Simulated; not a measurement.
# Phonon-limited resistivity of Cu2W in the AlB2 type, part 2 of 5

Wanted: the electron–phonon coupling λ, α²F(ω) and the phonon-limited resistivity of Cu2W in the AlB2 type, on meshes from cheap to dear.

DFT PBE, scalar-relativistic, plane waves, PAW; PAW set soft_1.

So far. Step 2 (Rough relaxation): The largest force is now zero by symmetry and the largest stress component 0.24 GPa.

The structure was built from a prototype and need not be the compound's stable phase.

## (3) Relaxing cell and atoms

The structure is brought to rest under this functional.

Input file input.yaml:

```yaml
crystal:
  lattice:
    - [4.236980212, 0.0, 0.0]
    - [-2.118490106, 3.669332499, 0.0]
    - [0.0, 0.0, 2.5482795163]
  atoms:
    - { symbol: W, position: [0.0, 0.0, 0.0] }
    - { symbol: Cu, position: [0.3333333333, 0.6666666667, 0.5] }
    - { symbol: Cu, position: [0.6666666667, 0.3333333333, 0.5] }
kpoints:
  mp_grid: { grid: [9, 9, 12] }
hamiltonian:
  xc: pbe
  pseudopotentials: { kind: paw, paw: { folder: soft_1 } }
scf:
  occupations: { method: gaussian, width: 0.1 }
output:
  forces: true
  stress: true
  eigenvalues: true
relax:
  adjacent_minimum: "off"
  f_tol: 0.005
  max_steps: 80
  cell: { stress_tol: 0.05 }
```

On the command line:

```
$ dft run input.yaml --threads 4 --pin off --max-ram 12288MiB --backend cpu --events-out ev --progress --plain --runs-dir out
```

Numbers of over 12 decimals in the logs are rounded to 6 here.

What it wrote:

```text
[the first part of the log is left out]
  E_vxc        = -410.592375  (∫ρ·V_xc dr)
  E_paw        = -12197.932653  (= ΣΔE_a)
  E_vpaw       = -1627.123537  (= ΣTr[D̂ρ^β])
  E_aug_tail   = 0.002346  (compensation charges beyond the density's cutoff)
  E_ewald      = -7964.884943
  E_smearing   = -0.012358  (= −TS)
  E_closure    = -0.000000  (closes the sum)
  Σ components = -23635.195463   (vs F -23635.195463, Δ=0.00e0)
[...]
--- Stress (GPa, compression-positive) ---
        0.001951      -0.000000      -0.000000
       -0.000000       0.001951       0.000000
       -0.000000       0.000000      -0.000042
  P = ⅓ Tr σ = 0.0013 GPa (0.013 kbar)
--- Band table (eV; the first three rows and the last of 84) ---
[...]
--- Relaxed structure (4 steps of the walk, 4 accepted, 1 SCFs on fresh bases) ---
[...]
cell:  # Å, volume = 39.7505 Å³
    - [4.215600, 0, 0]
    - [-2.107800, 3.650817, 0]
    - [0, 0, 2.582812]
  atoms:
    - { symbol: W, position: [0, 0, 0] }
    - { symbol: Cu, position: [0.333333, 0.666667, 0.500000] }
    - { symbol: Cu, position: [0.666667, 0.333333, 0.500000] }
```

The job ended after 9.3 s (4 threads of Arm Neoverse V1, shared host; peak memory 0.42 GiB).

Step by step:

```
step  energy less that of the first step (eV)  largest force component (eV/Å)  pressure (GPa)  volume (Å³)
   1                                   0.0000                          0.0000            1.18        39.62
   2                                  -0.0069                          0.0000           -0.50        39.88
   3                                  -0.0079                          0.0000           -0.09        39.77
   4                                  -0.0079                          0.0000            0.00        39.75
   5                                  -0.0080                          0.0000            0.00        39.75
```

The log counts 1 steps on a newly chosen plane-wave basis, not all of them marked here; energy and pressure can jump at such steps.

```
conventional cell, symmetrised  before  after  change
                         a (Å)   4.237  4.216  -0.5 %
                         b (Å)   4.237  4.216  -0.5 %
                         c (Å)   2.548  2.583  +1.4 %
              volume (Å³/atom)   13.21  13.25  +0.3 %
```

The relaxed structure:

```cif
data_structure
_symmetry_space_group_name_H-M 'P 1'
_symmetry_Int_Tables_number 1
_cell_length_a 4.2156
_cell_length_b 4.2156
_cell_length_c 2.5828
_cell_angle_alpha 90.000
_cell_angle_beta 90.000
_cell_angle_gamma 120.000
_cell_volume 39.75
loop_
_atom_site_label
_atom_site_type_symbol
_atom_site_fract_x
_atom_site_fract_y
_atom_site_fract_z
_atom_site_occupancy
W1 W 0.00000 0.00000 0.00000 1
Cu2 Cu 0.33333 0.66667 0.50000 1
Cu3 Cu 0.66667 0.33333 0.50000 1
```

Numbers from this step:

```
pressure        : 0.001286 GPa
volume per atom : 13.25 Å³/atom
```

The largest force is now zero by symmetry and the largest stress component 0.0020 GPa.

## (4) Relaxing tightly for phonons

No force is left; the cell is relaxed once more with another smearing and tight thresholds.

input.yaml, the sections that differ from step 3:

```yaml
crystal:
  lattice:
    - [4.2155997837, 0.0, 0.0]
    - [-2.1077998919, 3.6508165049, 0.0]
    - [0.0, 0.0, 2.582812166]
  atoms:
    - { symbol: W, position: [0.0, 0.0, 0.0] }
    - { symbol: Cu, position: [0.3333333333, 0.6666666667, 0.5] }
    - { symbol: Cu, position: [0.6666666667, 0.3333333333, 0.5] }
scf:
  occupations: { method: methfessel_paxton, width: 0.2 }
relax:
  adjacent_minimum: "off"
  f_tol: 0.001
  max_steps: 60
  cell: { stress_tol: 0.01 }
# kpoints, hamiltonian, output: as in step 3
```

What it wrote:

```text
[the first part of the log is left out]
  E_vxc        = -410.600936  (∫ρ·V_xc dr)
  E_paw        = -12197.932312  (= ΣΔE_a)
  E_vpaw       = -1627.123167  (= ΣTr[D̂ρ^β])
  E_aug_tail   = 0.002193  (compensation charges beyond the density's cutoff)
  E_ewald      = -7965.416820
  E_smearing   = 0.001175  (= −TS)
  E_closure    = -0.000000  (closes the sum)
  Σ components = -23635.189040   (vs F -23635.189040, Δ=0.00e0)
[...]
--- Stress (GPa, compression-positive) ---
       -0.000344      -0.000000       0.000000
       -0.000000      -0.000344       0.000000
        0.000000       0.000000      -0.004207
  P = ⅓ Tr σ = -0.0016 GPa (-0.016 kbar)
--- Band table (eV; the first three rows and the last of 84) ---
[...]
--- Relaxed structure (3 steps of the walk, 3 accepted, 1 SCFs on fresh bases) ---
[...]
cell:  # Å, volume = 39.7421 Å³
    - [4.214958, 2.8863222820737292e-11, 0.0]
    - [-2.107479, 3.650261, 0.0]
    - [0.0, 0.0, 2.583056]
  atoms:
    - { symbol: W, position: [0, 0, 0.0] }
    - { symbol: Cu, position: [0.333333, 0.666667, 0.5] }
    - { symbol: Cu, position: [0.666667, 0.333333, 0.5] }
```

Run time: 7.1 s. Hardware: 4 threads; peak memory 0.42 GiB; 26 s of CPU time.

Little changed from the start: no atom moved by 0.005 Å and no cell edge by 0.1 %.

Numbers from this step:

```yaml
pressure: -0.001632 GPa
```

The largest force is now zero by symmetry and the largest stress component 0.0042 GPa, small enough for phonons.

## (5) Phonons by linear response: q 2×2×2, k 4×4×6

Couplings are defined for a stable lattice alone, so phonons come first.

Input file input.yaml:

```yaml
crystal:
  lattice:
    - [4.214958484, 0.0, 0.0]
    - [-2.107479242, 3.650261123, 0.0]
    - [0.0, 0.0, 2.5830558304]
  atoms:
    - { symbol: W, position: [0.0, 0.0, 0.0] }
    - { symbol: Cu, position: [0.3333333333, 0.6666666667, 0.5] }
    - { symbol: Cu, position: [0.6666666667, 0.3333333333, 0.5] }
kpoints:
  mp_grid: { grid: [4, 4, 6] }
hamiltonian:
  xc: pbe
  pseudopotentials: { kind: paw, paw: { folder: soft_1 } }
scf:
  occupations: { method: methfessel_paxton, width: 0.2 }
output:
  eigenvalues: true
phonons:
  method: dfpt
  qmesh: [2, 2, 2]
  temperatures: { t_max: 1000, t_step: 50 }
  qpath:
    path:
      - [[0.0, 0.0, 0.0], [0.5, 0.0, 0.0], [0.33333333, 0.33333333, 0.0], [0.0, 0.0, 0.0], [0.0, 0.0, 0.5], [0.5, 0.0, 0.5], [0.33333333, 0.33333333, 0.5], [0.0, 0.0, 0.5]]
      - [[0.5, 0.0, 0.5], [0.5, 0.0, 0.0]]
      - [[0.33333333, 0.33333333, 0.5], [0.33333333, 0.33333333, 0.0]]
    npoints: 10
```

What it wrote:

```text
Warning: phonons: the dynamical matrix that this run interpolates holds no multipole term above the dipole-dipole one, and a site of this crystal is no centre of inversion, so its interpolated transverse optical and acoustic branches and sound speeds can stay off near Gamma, and the density of states and the thermodynamics with them. What a run solves at a wave vector of phonons.qpoints, Gamma apart, where the deck admits one, is free of this, and under fd what a larger phonons.supercell samples
[...]
Crystal: 3 atoms, lattice volume = 39.742 Å³
Basis set: ecut = 420 eV, 783 PW (Γ), exchange–correlation on 60×60×36 points (8 copies of the dense FFT grid, shifted against one another)
Bands: 32, of which v1, the nominal top of the filled ones, is band 26 counted from 1 (25 counted from 0)
Symmetry: 24 space group operations
k-points: 16 of 96
[...]
SCF iter   1: F=—  HF=-23636.967698 eV  |F-HF|=—  |Δ(HF+E_count)|=         —  Δρ=2.06e-1  dr2=1.06e1  ethr=3.10e-3  ⟨swp⟩=4.1  Hψ=1622  notcnv=0
[...]
SCF iter  11: F=-23635.220771 eV  HF=-23635.220771 eV  |F-HF|=7.28e-12  |Δ(HF+E_count)|=    0.00e0  S|Δr|=    0.00e0  Δρ=1.77e-8  dr2=4.82e-14  ethr=1.00e-12  ⟨swp⟩=6.0  Hψ=1984  notcnv=0
SCF 1 converged in 11 iterations: F = -23635.220771 eV  dr2 = 4.82e-14
[...]
SCF iter   1: F=—  HF=-23635.220771 eV  |F-HF|=—  |Δ(HF+E_count)|=         —  Δρ=3.29e-7  dr2=3.04e-11  ethr=9.74e-9  ⟨swp⟩=3.0  Hψ=3041  notcnv=0
eigensolver tolerance schedule: the retry pair's looser diagonalisation over-reported the residual by 166718.27 of it (diagonalisation noise at 1.10 of the residual, at the tolerance the schedule requests for it); recorded, not acted on — ethr = c·dr2/N_el stays at c = 1.0e-1
[...]
SCF iter   2: F=—  HF=-23635.220771 eV  |F-HF|=—  |Δ(HF+E_count)|=   1.50e-9  S|Δr|=    0.00e0  Δρ=2.73e-7  dr2=1.87e-11  ethr=1.00e-12  ⟨swp⟩=2.8  Hψ=980  notcnv=0
SCF iter   3: F=-23635.220771 eV  HF=-23635.220771 eV  |F-HF|=7.28e-12  |Δ(HF+E_count)|=  3.64e-12  S|Δr|=    0.00e0  Δρ=1.30e-7  dr2=4.69e-12  ethr=1.00e-12  ⟨swp⟩=1.0  Hψ=1088  notcnv=0
SCF 2 converged in 3 iterations: F = -23635.220771 eV  dr2 = 4.69e-12
phonons: the bands overlap, so this run is a metal and interpolates without the dipole-dipole term. If the crystal is really an insulator or semiconductor, its LO-TO splitting is missing
NSCF: frozen V_eff on 16 k-points
WARN: eigensolver did not converge (k=9): 1 band(s) unlocked after 20 sweeps at ethr=1.34e-12 eV (storage-precision floor; scheduled 1.00e-12 eV) (lowest unlocked band 31, counted from 0; max residual 1.62e-5 eV among the unlocked bands, 1.62e-5 eV over every band; other slots of this pass that fall short are told together in one closing line; warning suppressed until the next SCF loop or pass starts)
[...]
DFPT response loops at q = (0, 0, 0) (fractional): preconditioner auto → Kerker (q_TF=auto, 2.853 Å⁻¹) (partly filled bands, converged f_vac=0.000); β = 1.00, the filter's whole step (`scf.mixing.beta` (0.50) is not read by the response loops under this deck's `scf.mixing.preconditioner`; to damp them name `kerker` or `kerker_dos`, under which they read `scf.mixing.beta`, and type it under 1.00, their step now; both keys bind the ground state too); Broyden in place of MSR1
[...]
SCF converged after 11 iterations
Stability not checked: this state was not tested for a lower state beside it, because cold or Methfessel-Paxton smearing, or corrected tetrahedra, fill the levels in a way that the test cannot read (fill_not_monotonic; see scf.lower_state_search)
Free energy (F): -23635.220771 eV
[...]
Internal energy: -23635.217875 eV  (E = F + TS)
E sigma→0 (E₀):  -23635.220047 eV
Entropy (-TS):   -0.002896 eV (-0.965 meV/atom)
Fermi energy:    19.102597 eV
[...]
--- Band table (eV; the first three rows and the last of 16) ---
  k-point 0: bands = [... 22 lower, 16.1792, 16.1792, 16.4005, 16.4005, 22.0238, 22.0238, 23.2118, 23.9841, ... 2 higher]
  k-point 1: bands = [... 22 lower, 16.0189, 17.0293, 17.4279, 17.4279, 20.1399, 20.1399, 23.4889, 26.1247, ... 2 higher]
  k-point 2: bands = [... 22 lower, 16.3046, 18.6397, 18.6397, 19.0948, 19.0948, 19.3640, 24.3888, 24.5169, ... 2 higher]
  k-point 15: bands = [... 22 lower, 17.0257, 17.2018, 17.6980, 18.0333, 19.7948, 20.5455, 22.4874, 24.2802, ... 2 higher]
--- Phonons (Γ-DFPT): 4 representative perturbations + reference (Σ response iterations 14) ---
  ASR residual: 5.382e-5 → 0.000e0 eV/Å²; symmetrization residual: 4.628e-6 eV/Å²
  ASR residual per site (eV/Å²): 5.38e-5 5.27e-5 5.27e-5
  Γ frequencies (cm⁻¹): -76.45 0.00 0.00 0.00 120.69 173.32 173.32 246.76 246.76
--- Phonons (arbitrary-q DFPT): 4 irreducible q on the 2×2×2 mesh ---
  q = [0.0000, 0.0000, 0.0000] (star 1, of the zone-centre solve; hermiticity 1.01e-6, symmetrization 8.91e-13): -76.45 -0.00 -0.00 0.00 120.69 173.32 173.32 246.76 246.76
  q = [0.0000, 0.0000, -0.5000] (star 1, 4 solved perturbations in 88 linear systems a pass and spin channel, the states on 28 of 96 k-point pairs; hermiticity 6.18e-12, symmetrization 3.08e-12): 147.03 147.03 157.46 175.83 175.87 175.87 215.07 254.27 254.27
  q = [0.0000, -0.5000, 0.0000] (star 3, 6 solved perturbations on 28 of 96 k-point pairs; hermiticity 6.37e-7, symmetrization 2.63e-12): 72.98 87.72 97.35 98.94 101.48 142.11 190.90 228.57 263.92
[...]
sum rule: each row above includes the acoustic sum rule's correction from the zone centre's row sums; it moved no ω² by more than (0.47 cm⁻¹)²
  mesh force constants: q→R imaginary residual 1.03e-17; ASR residual 5.382e-5 → 0.000e0 eV/Å²; symmetrization residual 8.882e-15 eV/Å²
  interpolated dispersion: 93 rows × 9 modes
  density of states and harmonic sums: on the 18×18×24 q-mesh, interpolated from the force constants of a 2×2×2 supercell (no non-analytic term)
  largest difference from the sums on the solved wave vectors: F 8.81e-2 eV, S 1.28e-4 and C_V 4.00e-5 eV/K
  zero-point energy: 0.089810 eV/cell   skipped modes (ω ≤ 0): 30, of them read as no rigid motion or as one in doubt: 27 (3.639e-2 modes/cell left out, lowest -76.45 cm⁻¹)   left out of the sums: 4.09e-3 of the cell's modes: C_V's classical limit lies that fraction below 3 k_B per atom; for a crystal, a wire or a layer, F and S can be off by more, and a phonons.interpolated_qmesh denser along its periods is the remedy for the sampling
```

The job ended after 30 s (4 threads; peak memory 0.53 GiB; 1.9 min of CPU time).

The column dr2 measures how far the density is from self-consistency, as an energy; F and HF (Harris–Foulkes) agree once it is small.

Numbers from this step:

```yaml
share_of_imaginary_modes_in_the_plain_interpolation_between_solved_wavevectors: 0.0042
highest_frequency_solved_or_plainly_interpolated: 263.9 cm⁻¹
```

Solved on the 2×2×2 mesh alone; all other wavevectors are interpolated. Phonon branches along the path, in cm⁻¹:

```
    point  branch 1  branch 2  branch 3  branch 4  branch 5  branch 6  branch 7  branch 8  branch 9
        Γ       -76         0         0         0       121       173       173       247       247
  halfway        -8        52        66        94       114       159       162       244       256
        M        73        88        97        99       102       142       191       229       264
  halfway        75        90        97        98        99       140       200       228       261
        K        78        95        95        96        96       139       219       219       259
  halfway        38        58        72       102       112       154       166       244       257
        Γ       -76         0         0         0       121       173       173       247       247
  halfway       101       101       112       116       171       176       176       250       250
        A       147       147       158       176       176       176       215       254       254
  halfway       135       141       157       160       170       185       213       241       255
        L       112       134       138       164       189       196       207       212       256
  halfway       110       137       140       157       191       199       206       211       252
        H       106       140       147       147       202       202       203       203       249
  halfway       130       140       154       163       165       188       212       238       254
        A       147       147       158       176       176       176       215       254       254
jump to L       112       134       138       164       189       196       207       212       256
  halfway        97       113       134       138       151       165       192       220       261
        M        73        88        97        99       102       142       191       229       264
jump to H       106       140       147       147       202       202       203       203       249
  halfway        93       118       118       139       161       161       212       212       254
        K        78        95        95        96        96       139       219       219       259
```

The phonon branches as a text plot (rows in cm⁻¹):

```
    257 | *************     ************** ************** *******
    243 |****       ********      ***     *  **          *
    228 |    *******                 *      *        ****
    214 |        **             ********* ***********      ******
    200 |       *  *          **     *******     ***     **
    186 |    ***             *    *******  ****  ********  *
    172 |** *       ******************      *****           *
    158 |  **        *        ******* **** **********
    143 |    ********      *  ********************  *************
    129 |                **  **     ****    **   ******    ** *
    115 |****       *****   **       ****  *     ** * **     * *
    101 |   **********      *            **        ********** ***
     87 |  * ********                                ****    ****
     72 |   ***********    *                            *       *
     58 | ***       **    **
     44 | ***        ***  **
     30 | *            * *
     16 |*               *
      2 |               *
    -13 |
    -27 |
    -41 |  *
    -55 | *           *   *
    -69 |*             ***
         Γ    M   K     Γ       A     L   H    A|L     M|H      K
```

Among the solved wavevectors the lowest mode, translations apart, is -76.4 cm⁻¹, imaginary.

[end of part 2 of 5]

[Logs are printed without paths, hosts, clocks, repeated set-up lines and the standing remarks that a program may print on its own settings, such as how far it seeks lower states.]

[Hosts, paths, dates, database ids (printed as entryN), source tags and the programs' standing remarks are cut or masked in the printed files.]
